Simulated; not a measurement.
Entries from a set of simulations; values are calculated unless marked as measured.

```xyz
3
Lattice="3.414 0.000 0.000 -1.707 2.957 0.000 0.000 0.000 28.308" Properties=species:S:1:pos:R:3 subject="PbO2 monolayer (1T): the cell at rest" method="DFT PBE, scalar-relativistic, plane waves, PAW" program="unnamed code" settings_of_one_run="cutoff 420 eV, 12×12×1 k-mesh, fixed occupations" cost="4 runs, 16 s in all on 4 threads of Intel Xeon Platinum 8375C at 2.90GHz (Ice Lake), shared host (the runs of this entry)" notes="Values taken over the cell’s volume include its vacuum. The program’s warnings: xc potential rough in thin density. Spin-orbit coupling is left out, which can matter for the heavy elements here. The starting cell was built on a prototype and not taken from a measurement." space_group_after_relaxation_within_0p01_a="P-3m1" lattice_constant_a="3.414 Å" lattice_constant_b="3.414 Å" area_per_atom="3.37 Å²" gap_on_the_k_mesh="1.28 eV"
Pb    0.000    0.000   10.000
O     0.000    1.971   11.062
O     1.707    0.986    8.938
```

[Logs are printed without paths, hosts, clocks, repeated set-up lines and the standing remarks that a program may print on its own settings, such as how far it seeks lower states.]

[Hosts, paths, dates, database ids (printed as entryN), source tags and the programs' standing remarks are cut or masked in the printed files.]
